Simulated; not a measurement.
# SnGe (model cell, started as rocksalt type), mode at q = (0, -0.5, -0.5) of 11.5i cm⁻¹, pattern of space group no. 63: energy from the parent against largest atomic shift, fitted and tested on a withheld row

System: SnGe (model cell, started as rocksalt type), mode at q = (0, -0.5, -0.5) of 11.5i cm⁻¹, pattern of space group no. 63, 2 Ge and 2 Sn in the cell. Cell as run: a = 4.033, b = 4.033, c = 5.704 Å, angles 90.0, 90.0, 90.0°, 4 atoms. From the study “SnGe (model cell, started as rocksalt type): a soft mode frozen in”.

Method: DFT PBEsol, scalar-relativistic, plane waves, PAW; PAW set soft_1. Settings shared by all rows: cutoff 420 eV, Methfessel-Paxton occupations, smearing width 0.2 eV. How so shallow a well moves with the k mesh was not tested. Each path keeps the symmetry of its pattern, so a lower phase may lie along a pattern not tried. Spin-orbit coupling is left out, which can matter for the heavy elements here. The starting cell was built on a prototype and not taken from a measurement, so the phase need not exist.

The table, with one value held back:

| largest atomic shift (Å) | energy from the parent (meV/atom) |
| --- | --- |
| 0 | 0.000 |
| 0.04 | -0.034 |
| 0.08 | -0.129 |
| 0.14 | ? |
| 0.22 | -0.135 |
| 0.32 | 1.394 |
| 0.45 | 6.646 |

Q: Choose a law, fit it, and give the withheld energy from the parent (largest atomic shift = 0.14 Å).

**Law.** Measured from the parent, where it is zero, the energy is expanded in even powers of the amplitude, as for a mode whose two signs are alike. In symbols, E = c2 u² + c4 u⁴ + c6 u⁶, with energy from the parent in meV/atom.

**Fit.** Least squares on 5 rows gives c2 = -21.261, c4 = 415.949 and c6 = -735.236.

| largest atomic shift (Å) | computed | fit | computed − fit |
| --- | --- | --- | --- |
| 0.04 | -0.034 | -0.0330 | -0.0010 |
| 0.08 | -0.129 | -0.1192 | -0.0098 |
| 0.22 | -0.135 | -0.1380 | 0.0030 |
| 0.32 | 1.394 | 1.3950 | -0.0010 |
| 0.45 | 6.646 | 6.6459 | 0.0001 |

The quadratic term is negative, so the parent is unstable along this mode; the fit's minimum lies at u = 0.166 Å, 0.285 meV/atom down.

**Prediction.** At largest atomic shift = 0.14 Å the law predicts -0.2625 meV/atom. The computed value is -0.296 meV/atom, 0.0335 below the prediction. The row lies between fitted rows, so this is an interpolation. The miss is 7.3 times the rms residual of the fit, 0.0046.

So the prediction fails: the law follows the fitted rows but not this one.

Wall times in the study that this comes from, which may hold more runs than are used here (PBEsol, SnGe, cutoff 420 eV), all on 4 threads of Arm Neoverse V2, shared host:

| run | atoms | k-mesh | q-mesh | runs | wall time |
| --- | --- | --- | --- | --- | --- |
| SCF | 2 | 6×6×6 | – | 1 | 1.6 s |
| cell relaxation | 2 | 6×6×6 | – | 1 | 1 s |
| cell relaxation | 2 | 12×12×12 | – | 2 | 2.5 to 3.2 s each |
| DFPT phonons | 2 | 12×12×12 | – | 1 | 9.2 s |
| DFPT phonons | 2 | 12×12×12 | 4×4×4 | 1 | 4.5 min |
| SCF | 4 | 10×10×8 | – | 14 | 4 to 7.1 s each |
| cell relaxation | 4 | 10×10×8 | – | 1 | 84 s |
| cell relaxation | 4 | 10×8×10 | – | 1 | 21 s |
| DFPT phonons | 4 | 10×8×10 | – | 1 | 86 s |

[Hosts, paths, dates, database ids (printed as entryN), source tags and the programs' standing remarks are cut or masked in the printed files.]
